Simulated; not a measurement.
**F-GaN-H chair monolayer in a perpendicular field**

Aim: how the F-GaN-H chair monolayer screens a field along its normal, and what the field does to its bands. A positive field points along +c.

Program: an electronic-structure code. Level of theory: plane-wave DFT, PBE-D3(BJ), built-in PAW, in the first sound run; inputs show where later runs differ. Results are calculated unless marked as measured.

### 1. Starting point

The cell holds 4 atoms: 1 H, 1 N, 1 Ga and 1 F. Its edges and angles: a = 3.184 Å, b = 3.184 Å, c = 37.953 Å, α = 90.0°, β = 90.0°, γ = 120.0°. Vacuum lies along c.

### 2. Relaxing the slab

The starting cell is a guess, so the in-plane lattice and the atoms are relaxed first, with the slab cut off from its images along the normal.

input.yaml reads:

```yaml
crystal:
  lattice:
    - [3.1845, 0.0, 0.0]
    - [-1.59225, 2.7578578984, 0.0]
    - [0.0, 0.0, 37.9533333354]
  atoms:
    - { symbol: H, position: [0.6666666667, 0.3333333333, 0.4545055331] }
    - { symbol: "N", position: [0.6666666667, 0.3333333333, 0.4813806429] }
    - { symbol: Ga, position: [0.3333333333, 0.6666666667, 0.498331284] }
    - { symbol: F, position: [0.3333333333, 0.6666666667, 0.5454944669] }
  periodic: [true, true, false]
kpoints:
  mp_grid: { grid: [12, 12, 1] }
hamiltonian:
  xc: pbe
  dispersion: d3bj
scf:
  occupations: { method: fermi_dirac, width: 0.05 }
  convergence: { dr2_threshold: 1.0e-09 }
relax:
  f_tol: 0.004
  max_steps: 90
  cell: {}
output:
  write_potential: true
  write_density: true
  volumetric_format: npy
```

Command:

```console
$ dft run input.yaml --threads 2 --pin off --max-ram 3072MiB --backend cpu --events-out ev --progress --plain --runs-dir out
```

Numbers of over 12 decimals in the logs are rounded to 6 here.

Log:

```text
Warning: relax.cell: scf.convergence.dr2_threshold = 1e-9 eV is looser than the 2.21004026171e-10 eV advised for a relaxation that steers and ends on the stress (1e-10 eV for each atom of the cell: 4, times the square of relax.cell.stress_2d_tol = 0.05 N/m over 13.5 Å (the atoms' height at the walk's start and 5 Å past either face), 3.717e-2 GPa, over a crystal's default 0.05). What an SCF threshold leaves in a stress goes as its square root, and in the free energy as the threshold itself, and one threshold admits the most on a small cell: [figures from the program's tests cut] Set scf.convergence.dr2_threshold to 2.21004026171e-10 eV or tighter. [rest of the remark cut]
Engine: dft, aarch64-unknown-linux-gnu
Pseudopotentials: kind: paw
Pseudopotential: H, paw, valence charge 1, recommended cutoff 420 eV (normal), H.paw
Pseudopotential: N, paw, valence charge 5, recommended cutoff 420 eV (normal), N.paw
Pseudopotential: Ga, paw, valence charge 13, recommended cutoff 420 eV (normal), Ga.paw
Pseudopotential: F, paw, valence charge 7, recommended cutoff 420 eV (normal), F.paw
Functional definition: PBE
  parameter kappa = 0.804
  parameter beta = 0.066725
  exchange = pbe_x(kappa = kappa, mu = beta*pi^2/3)
  correlation = pbe_c(beta = beta)
Crystal: 4 atoms, lattice volume = 333.321 Å³
Basis set: ecut = 420 eV, 6547 PW (Γ), exchange–correlation on 48×48×512 points (8 copies of the dense FFT grid, shifted against one another)
Bands: 17, of which v1, the nominal top of the filled ones, is band 13 counted from 1 (12 counted from 0)
Symmetry: 6 space group operations
Space group: P3m1 (ITA 156), of the structure as read, at distance tolerance 6.9e-5 Å
k-points: 19 of 144 (time reversal used)
Non-local potential: H, projectors of the file, l = 0: 2, l = 1: 1
Non-local potential: N, projectors of the file, l = 0: 2, l = 1: 2, l = 2: 1
Non-local potential: Ga, projectors of the file, l = 0: 2, l = 1: 2, l = 2: 3, l = 3: 1
Non-local potential: F, projectors of the file, l = 0: 2, l = 1: 2, l = 2: 1
PAW form: soft (Blöchl's): semilocal exchange-correlation on the pseudo side does not see the compensation charge
PAW one-centre angular grid: H, 110 points (default); XC on 64 Gauss nodes
PAW one-centre angular grid: N, 110 points (default); XC on 64 Gauss nodes
PAW one-centre angular grid: Ga, 590 points (default); XC on 64 Gauss nodes
PAW one-centre angular grid: F, 110 points (default); XC on 64 Gauss nodes
Initial density: superposition of atomic densities (neutral atoms: chi_scale 0, normalization atom), corrected by the library's trained network
Initial wavefunctions: pseudopotential atomic-orbital guess
Functional: x = pbe(κ = 0.804, μ = 0.219515), c = pbe(β = 0.066725)
SCF iter   1: F=—  HF=-4992.630311 eV  |F-HF|=—  |Δ(HF+E_count)|=         —  Δρ=1.16e-3  dr2=7.93e-3  ethr=1.77e-3  ⟨swp⟩=9.4  Hψ=2326  notcnv=0
preconditioner: auto → Resta (q_TF=auto, 1.783 Å⁻¹)  ε∞=1.5  [insulator: Δε(μ)=1.817 eV  Ē_g=14.767 eV  σ=0.050 eV  W_gap=1.00  n_scr=20 (ndim 8)  ℏωp=10.4 eV  f_vac=0.842  D(μ)=0.00/eV (n_scr^D=0)  ε∞_Penn≈1.5  vacuum switching on, ρ_ref=1.6e-2 e/Å³]
SCF iter   2: F=—  HF=-4992.632040 eV  |F-HF|=—  |Δ(HF+E_count)|=   1.73e-3  Δρ=7.34e-4  dr2=2.32e-3  ethr=3.05e-5  ⟨swp⟩=3.3  Hψ=933  notcnv=0
SCF iter   3: F=—  HF=-4992.632602 eV  |F-HF|=—  |Δ(HF+E_count)|=   5.62e-4  Δρ=6.73e-4  dr2=1.83e-3  ethr=8.93e-6  ⟨swp⟩=2.5  Hψ=665  notcnv=0
SCF iter   4: F=—  HF=-4992.632390 eV  |F-HF|=—  |Δ(HF+E_count)|=   2.12e-4  Δρ=1.86e-4  dr2=9.38e-5  ethr=7.04e-6  ⟨swp⟩=3.1  Hψ=665  notcnv=0
SCF iter   5: F=—  HF=-4992.632352 eV  |F-HF|=—  |Δ(HF+E_count)|=   3.73e-5  Δρ=3.57e-5  dr2=3.11e-6  ethr=3.61e-7  ⟨swp⟩=3.2  Hψ=651  notcnv=0
SCF iter   6: F=—  HF=-4992.632355 eV  |F-HF|=—  |Δ(HF+E_count)|=   2.68e-6  Δρ=1.20e-5  dr2=3.51e-7  ethr=1.20e-8  ⟨swp⟩=2.9  Hψ=638  notcnv=0
SCF iter   7: F=—  HF=-4992.632356 eV  |F-HF|=—  |Δ(HF+E_count)|=   1.42e-6  Δρ=3.98e-6  dr2=3.40e-8  ethr=1.35e-9  ⟨swp⟩=2.9  Hψ=608  notcnv=0
SCF iter   8: F=—  HF=-4992.632356 eV  |F-HF|=—  |Δ(HF+E_count)|=   3.46e-8  Δρ=1.38e-6  dr2=3.46e-9  ethr=1.31e-10  ⟨swp⟩=2.8  Hψ=651  notcnv=0
SCF iter   9: F=-4992.632356 eV  HF=-4992.632356 eV  |F-HF|=6.73e-11  |Δ(HF+E_count)|=   4.75e-9  Δρ=4.15e-7  dr2=3.14e-10  ethr=3.85e-12  ⟨swp⟩=10.6  Hψ=2424  notcnv=0
SCF 1 converged in 9 iterations: F = -4992.632356 eV  dr2 = 3.14e-10
  greatest PAW one-centre occupation: 0.996 electrons in one spin orbital (limit 2), on the Ga atom at site 2 (counted from 0), in its partial waves of l = 2
relax step   1: F+E_penalty+E_count = -4992.63235649 eV  Δ(F+E_penalty+E_count) = +0.000e0 eV  max|allowed force component| = 2.117e0 eV/Å  Δτ_max = 0.0000 Å  P = +3.084 N/m  Ω = 333.321 Å³  fix = [c, alpha, beta]  reactions: c +0.000 N/m  (9 SCF iters, accepted)
Crystal: 4 atoms, lattice volume = 338.557 Å³
Basis set: ecut = 420 eV, 6715 PW (Γ), exchange–correlation on 48×48×512 points (8 copies of the dense FFT grid, shifted against one another)
Initial density: handed on by an earlier stage of this run
Initial wavefunctions: those handed on with the density
iter 1 solved again at ethr=6.13e-5 eV; its pass at ethr=3.10e-3 eV (dr2=1.59e-2 eV) is discarded
SCF iter   1: F=—  HF=-4992.699115 eV  |F-HF|=—  |Δ(HF+E_count)|=         —  Δρ=1.84e-3  dr2=1.60e-2  ethr=6.13e-5  ⟨swp⟩=1.9  Hψ=2259  notcnv=0
preconditioner: auto → Resta (q_TF=auto, 1.779 Å⁻¹)  ε∞=1.5  [insulator: Δε(μ)=1.846 eV  Ē_g=14.456 eV  σ=0.050 eV  W_gap=1.00  n_scr=20 (ndim 8)  ℏωp=10.3 eV  f_vac=0.845  D(μ)=0.00/eV (n_scr^D=0)  ε∞_Penn≈1.5  vacuum switching on, ρ_ref=1.5e-2 e/Å³]
SCF iter   2: F=—  HF=-4992.695055 eV  |F-HF|=—  |Δ(HF+E_count)|=   4.06e-3  Δρ=1.16e-3  dr2=2.53e-3  ethr=6.13e-5  ⟨swp⟩=3.3  Hψ=731  notcnv=0
SCF iter   3: F=—  HF=-4992.694572 eV  |F-HF|=—  |Δ(HF+E_count)|=   4.82e-4  Δρ=4.50e-4  dr2=5.33e-4  ethr=9.72e-6  ⟨swp⟩=2.7  Hψ=655  notcnv=0
SCF iter   4: F=—  HF=-4992.694522 eV  |F-HF|=—  |Δ(HF+E_count)|=   5.07e-5  Δρ=2.79e-4  dr2=1.49e-4  ethr=2.05e-6  ⟨swp⟩=2.8  Hψ=511  notcnv=0
SCF iter   5: F=—  HF=-4992.694502 eV  |F-HF|=—  |Δ(HF+E_count)|=   1.95e-5  Δρ=7.46e-5  dr2=9.49e-6  ethr=5.74e-7  ⟨swp⟩=2.6  Hψ=701  notcnv=0
SCF iter   6: F=—  HF=-4992.694448 eV  |F-HF|=—  |Δ(HF+E_count)|=   5.44e-5  Δρ=1.87e-5  dr2=9.69e-7  ethr=3.65e-8  ⟨swp⟩=2.7  Hψ=614  notcnv=0
SCF iter   7: F=—  HF=-4992.694451 eV  |F-HF|=—  |Δ(HF+E_count)|=   2.86e-6  Δρ=5.79e-6  dr2=5.30e-8  ethr=3.73e-9  ⟨swp⟩=3.2  Hψ=684  notcnv=0
[...]
relax step   4: F+E_penalty+E_count = -4992.70911078 eV  Δ(F+E_penalty+E_count) = -1.009e-4 eV  max|allowed force component| = 8.719e-3 eV/Å  Δτ_max = 0.0044 Å  P = +0.024 N/m  Ω = 345.401 Å³  energy of the carried Pulay correction = -6.535e-3 eV  fix = [c, alpha, beta]  reactions: c +0.000 N/m  (7 SCF iters, accepted)
[...]
relax step   5: F+E_penalty+E_count = -4992.70902681 eV  Δ(F+E_penalty+E_count) = +8.397e-5 eV  max|allowed force component| = 1.954e-3 eV/Å  Δτ_max = 0.0006 Å  P = +0.004 N/m  Ω = 345.578 Å³  energy of the carried Pulay correction = -6.629e-3 eV  fix = [c, alpha, beta]  reactions: c +0.000 N/m  (6 SCF iters, accepted)
[...]
relax step   6: F+E_penalty+E_count = -4992.71739571 eV  Δ(F+E_penalty+E_count) = -8.369e-3 eV  max|allowed force component| = 1.316e-3 eV/Å  Δτ_max = 0.0000 Å  P = +0.181 N/m  Ω = 345.578 Å³  fix = [c, alpha, beta]  reactions: c +0.000 N/m  stress off target by 1.81e-1 N/m on what of the cell is left free  SCF on the basis re-selected at this cell (its energy is not comparable with the rows above)  (9 SCF iters)
[...]
relax step   7: F+E_penalty+E_count = -4992.71699517 eV  Δ(F+E_penalty+E_count) = +4.005e-4 eV  max|allowed force component| = 2.138e-3 eV/Å  Δτ_max = 0.0009 Å  P = +0.013 N/m  Ω = 346.639 Å³  energy of the carried Pulay correction = -5.696e-4 eV  fix = [c, alpha, beta]  reactions: c +0.000 N/m  (7 SCF iters, accepted)
iter 1 solved again at ethr=9.43e-7 eV; its pass at ethr=3.10e-3 eV (dr2=2.45e-4 eV) is discarded
SCF iter   1: F=—  HF=-4992.716822 eV  |F-HF|=—  |Δ(HF+E_count)|=         —  Δρ=3.52e-5  dr2=1.63e-7  ethr=9.43e-7  ⟨swp⟩=4.9  Hψ=3459  notcnv=0
eigensolver tolerance schedule: the retry pair's looser diagonalisation over-reported the residual by 1498.58 of it (diagonalisation noise at 0.84 of the residual, at the tolerance the schedule requests for it); recorded, not acted on — ethr = c·dr2/N_el stays at c = 1.0e-1
preconditioner: auto → Resta (q_TF=auto, 1.772 Å⁻¹)  ε∞=1.5  [insulator: Δε(μ)=2.337 eV  Ē_g=14.597 eV  σ=0.050 eV  W_gap=1.00  n_scr=20 (ndim 8)  ℏωp=10.2 eV  f_vac=0.846  D(μ)=0.00/eV (n_scr^D=0)  ε∞_Penn≈1.5  vacuum switching on, ρ_ref=1.5e-2 e/Å³]
SCF iter   2: F=—  HF=-4992.717233 eV  |F-HF|=—  |Δ(HF+E_count)|=   4.11e-4  Δρ=1.74e-5  dr2=7.43e-8  ethr=6.29e-10  ⟨swp⟩=4.1  Hψ=933  notcnv=0
SCF iter   3: F=—  HF=-4992.717446 eV  |F-HF|=—  |Δ(HF+E_count)|=   2.12e-4  Δρ=8.48e-6  dr2=3.40e-8  ethr=2.86e-10  ⟨swp⟩=2.6  Hψ=592  notcnv=0
SCF iter   4: F=—  HF=-4992.717547 eV  |F-HF|=—  |Δ(HF+E_count)|=   1.02e-4  Δρ=1.43e-6  dr2=1.44e-9  ethr=1.31e-10  ⟨swp⟩=3.1  Hψ=681  notcnv=0
iter 5 met the thresholds in force, and the SCF goes on: an eigenvalue changes by 5.29 meV, over its tolerance of 1.06 meV (output.eigenvalues, Limitations)
SCF iter   5: F=-4992.717557 eV  HF=-4992.717556 eV  |F-HF|=5.80e-7  |Δ(HF+E_count)|=   8.69e-6  Δρ=2.31e-7  dr2=8.61e-11  ethr=3.85e-12  ⟨swp⟩=17.0  Hψ=3140  notcnv=0
iter 6 met the thresholds in force, and the SCF goes on: an eigenvalue changes by 5.05 meV, over its tolerance of 1.02 meV (output.eigenvalues, Limitations)
SCF iter   6: F=-4992.717557 eV  HF=-4992.717556 eV  |F-HF|=1.82e-7  |Δ(HF+E_count)|=   3.98e-7  Δρ=9.44e-8  dr2=1.30e-11  ethr=1.00e-12  ⟨swp⟩=8.7  Hψ=2240  notcnv=0
Mixer restart at iter 6: flushing history
SCF iter   7: F=-4992.717557 eV  HF=-4992.717557 eV  |F-HF|=5.28e-11  |Δ(HF+E_count)|=   1.82e-7  Δρ=4.84e-8  dr2=7.95e-12  ethr=1.00e-12  ⟨swp⟩=8.3  Hψ=2129  notcnv=0
SCF 8 converged in 7 iterations: F = -4992.717557 eV  dr2 = 7.95e-12
relax step   8: F+E_penalty+E_count = -4992.71755653 eV  Δ(F+E_penalty+E_count) = -5.614e-4 eV  max|allowed force component| = 1.951e-3 eV/Å  Δτ_max = 0.0000 Å  P = +0.018 N/m  Ω = 346.639 Å³  fix = [c, alpha, beta]  reactions: c +0.000 N/m  stress off target by 1.81e-2 N/m on what of the cell is left free  SCF on the basis re-selected at this cell (its energy is not comparable with the rows above)  (7 SCF iters)
basis re-selected at this cell: Δ(F+E_penalty+E_count) = -5.614e-4 eV, ΔP = +0.005 N/m vs the last step (what re-selecting the basis moved, of the pressure what is left beyond the Pulay correction that the steps carried, after the strain that the cell walked since its last selection, with what the two solves' SCF thresholds leave and, on support functions, any second-order correction that the steps lacked; it is no m [...]
WARN: The output density's exchange-correlation potential varies sharply where the density is thin. Do not read a vacuum level from v_tot or v_xc, or from such a field of the output density. On a cell that repeats whose density bears no net charge and no dipole along the vacuum's axis use v_es (v_loc + v_h of the components); under efield.dipole_correction with no amplitude use v_es + v_field, which holds any externa [...]
SCF converged after 7 iterations
an eigenvalue changed by more than its tolerance at an iteration that met the thresholds in force, so the SCF went on 2 times, its first undamped step at iteration 6: the last check found none over its tolerance
Free energy (F): -4992.717557 eV
Harris-Foulkes:  -4992.717557 eV  (|F-HF|=5.28e-11)
Internal energy: -4992.717557 eV  (E = F + TS)
E sigma→0 (E₀):  -4992.717557 eV
Fermi energy:    -6.126147 eV
--- Per-component energies (eV) ---
  E_band       = -415.478278
  E_kinetic    = 465.310793
  E_local      = -58406.469722  (includes V_loc(G=0)·N_el)
  E_nonlocal   = 550.739110
  E_hartree    = 28863.651800
  E_xc         = -215.813737
  E_vxc        = -245.597073  (∫ρ·V_xc dr)
  E_paw        = -2322.928025  (= ΣΔE_a)
  E_vpaw       = -506.765763  (= ΣTr[D̂ρ^β])
  E_aug_tail   = 0.000793  (compensation charges beyond the density's cutoff)
  E_ewald      = 26073.092219
  E_disp       = -0.300787  (pairwise vdW)
  E_smearing   = -0.000000  (= −TS)
  E_closure    = 0.000000  (closes the sum)
  Σ components = -4992.717557   (vs F -4992.717557, Δ=0.00e0)
--- Forces (eV/Å), atoms counted from 1 ---
  atom   1  H      0.00000000    -0.00000000    -0.00180974
  atom   2  N      0.00000000     0.00000000     0.00194941
  atom   3  Ga     0.00000000    -0.00000000    -0.00108274
  atom   4  F     -0.00000000    -0.00000000     0.00093489
  max |Σ_I F_I| component: 8.18e-6 eV/Å
--- 2D stress c σ (N/m, compression-positive) ---
        0.018128      -0.000000      -0.000000
        0.000000       0.018128      -0.000000
       -0.000000      -0.000000       0.000000
  P = ½ c Tr σ = 0.0181 N/m
--- Band table (eV; the first three rows and the last of 19) ---
  k-point 0: bands = [... 9 lower, -8.0207, -8.0207, -7.3592, -7.3592, -5.0213 (-5.0213°), -3.6069 (-3.6489°?), -3.2740, -2.6667]
  k-point 1: bands = [... 9 lower, -8.3494, -8.1071, -7.5198, -7.3743, -4.7488 (-4.7488°), -3.4375 (-3.5069°?), -3.0899, -2.5083]
  k-point 2: bands = [... 9 lower, -8.8952, -8.3360, -7.7598, -7.4128, -4.2174 (-4.2174°), -2.9993, -2.5898, -2.0497]
  k-point 18: bands = [... 9 lower, -11.0432, -9.0916, -8.1015, -8.0416, 0.2903, 0.5657, 0.5747, 0.6926]
  ° read free of the cell's end (the report's vacuum.weakly_bound_levels)
  °? not known for the slab's own: over its row's bound_up_to_ev there, or no deeper under its free states than its continued_xc_part_ev in size
--- Relaxed structure (6 steps of the walk, 6 accepted, 2 SCFs on fresh bases) ---
  F+E_penalty+E_count = -4992.71755653 eV   max|allowed force component| = 1.951e-3 eV/Å   (the final SCF, on the basis selected at the relaxed cell)
  cell:  # Å, volume = 346.6385 Å³
    - [3.247492, 4.662366118118359e-18, 0]
    - [-1.623746, 2.812411, 0]
    - [0, 0, 37.9533333354]
  atoms:
    - { symbol: H, position: [0.666667, 0.333333, 0.454420] }
    - { symbol: N, position: [0.666667, 0.333333, 0.481443] }
    - { symbol: Ga, position: [0.333333, 0.666667, 0.499093] }
    - { symbol: F, position: [0.333333, 0.666667, 0.544756] }
```

Elapsed: 61 s, on 2 threads of Arm Neoverse V1, shared host; peak memory 0.55 GiB.

Step by step:

| step | energy less that of the first step (eV) | largest force component (eV/Å) | volume (Å³) |
| --- | --- | --- | --- |
| 1 | 0.0000 | 2.1169 | 333.32 |
| 2 | -0.0621 | 0.9340 | 338.56 |
| 3 | -0.0767 | 0.1417 | 344.74 |
| 4 | -0.0768 | 0.0087 | 345.40 |
| 5 | -0.0767 | 0.0020 | 345.58 |
| 6* | -0.0850 | 0.0013 | 345.58 |
| 7 | -0.0846 | 0.0021 | 346.64 |
| 8* | -0.0852 | 0.0020 | 346.64 |

Relaxation steps marked * repeat the geometry before them on a plane-wave basis chosen anew for their cell, so energy and pressure can jump there.

The run keeps the 6 symmetry operations that it works with, so distortions that break them were not tested.

| cell as run | before | after | change |
| --- | --- | --- | --- |
| a (Å) | 3.184 | 3.247 | +2.0 % |
| b (Å) | 3.184 | 3.247 | +2.0 % |

The atoms that moved most (Å, along periodic axes as changes of fractional coordinates times the final cell, across vacuum about the mean position):

| atom | dx | dy | dz | length |
| --- | --- | --- | --- | --- |
| Ga3 | 0.000 | 0.000 | 0.029 | 0.029 |
| F4 | 0.000 | 0.000 | -0.028 | 0.028 |

Final coordinates:

```cif
data_structure
_symmetry_space_group_name_H-M 'P 1'
_symmetry_Int_Tables_number 1
_cell_length_a 3.2475
_cell_length_b 3.2475
_cell_length_c 37.9533
_cell_angle_alpha 90.000
_cell_angle_beta 90.000
_cell_angle_gamma 120.000
_cell_volume 346.64
loop_
_atom_site_label
_atom_site_type_symbol
_atom_site_fract_x
_atom_site_fract_y
_atom_site_fract_z
_atom_site_occupancy
H1 H 0.66667 0.33333 0.45442 1
N2 N 0.66667 0.33333 0.48144 1
Ga3 Ga 0.33333 0.66667 0.49909 1
F4 F 0.33333 0.66667 0.54476 1
```

This step gave:

| Property | Result |
| --- | --- |
| gap on the k-mesh | 2.338 eV |

The lattice constant a goes from 3.184 to 3.247 Å.

(Part 1 of 4 ends here.)

[Logs are printed without paths, hosts, clocks, repeated set-up lines and the standing remarks that a program may print on its own settings, such as how far it seeks lower states.]

[Hosts, paths, dates, database ids (printed as entryN), source tags and the programs' standing remarks are cut or masked in the printed files.]

[Maps of the electrostatic potential energy from the program leave out the sawtooth potential of an applied field or a dipole correction, so their vacuum need not be flat; planar profiles and work functions include it.]
